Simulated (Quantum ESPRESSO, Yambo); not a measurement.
Two runs on MgF2 (1T monolayer).

The cell holds 3 atoms: 1 Mg and 2 F. Cell: a = 3.072 Å, b = 3.072 Å, c = 14.000 Å, α = 90.0°, β = 90.0°, γ = 120.0°. Vacuum lies along c.

```
Mg F
1.0
     3.07220    0.00000    0.00000
    -1.53610    2.66060    0.00000
     0.00000    0.00000   14.00000
Mg F
1 2
Direct
  0.00000 0.00000 0.50000
  0.33333 0.66667 0.56816
  0.66667 0.33333 0.43184
```

The structure was relaxed with PBE. The runs that relaxed it are not among those shown.

The first (Yambo, G0W0 on PBE, norm-conserving files, 9×9×1 mesh, 65 bands, screening to 108.8 eV, Godby-Needs plasmon pole) moved the gap on the mesh from 7.62 eV to 12.81 eV.

Q: What gap does the second give (Yambo, evGW0 on PBE, norm-conserving files, 9×9×1 mesh, 65 bands, screening to 108.8 eV, Godby-Needs plasmon pole, carried to self-consistency)?

13.11 eV, that is +0.31 eV from the first. Updating the levels in G widens the gap a little.

Wall times in the study that this comes from, which may hold more runs than are used here (PBE, MgF2, 3 atoms, cutoff 76 Ry), all on 4 MPI ranks of Arm Neoverse V2, shared host:

| program | run | k-mesh | bands | wall time |
| --- | --- | --- | --- | --- |
| Quantum ESPRESSO's pw.x | SCF | 12×12×1 | – | 10 s |
| Quantum ESPRESSO's pw.x | states at fixed density | 9×9×1 | 65 | 9.9 s |

Each time is that of one step. Some steps read the files of earlier runs, which need not all be listed here.

[Paths, hosts, dates, memory and timing lines, banners, echoed tables and standing remarks are left out of the program output.]

[Logs are printed without paths, hosts, clocks, repeated set-up lines and the standing remarks that a program may print on its own settings, such as how far it seeks lower states.]

[Runs of the session that timed out or met a known fault of the program may be left out.]

[Hosts, paths, dates, database ids (printed as entryN), source tags and the programs' standing remarks are cut or masked in the printed files.]

[This study's Quantum ESPRESSO runs used version 7.5.]
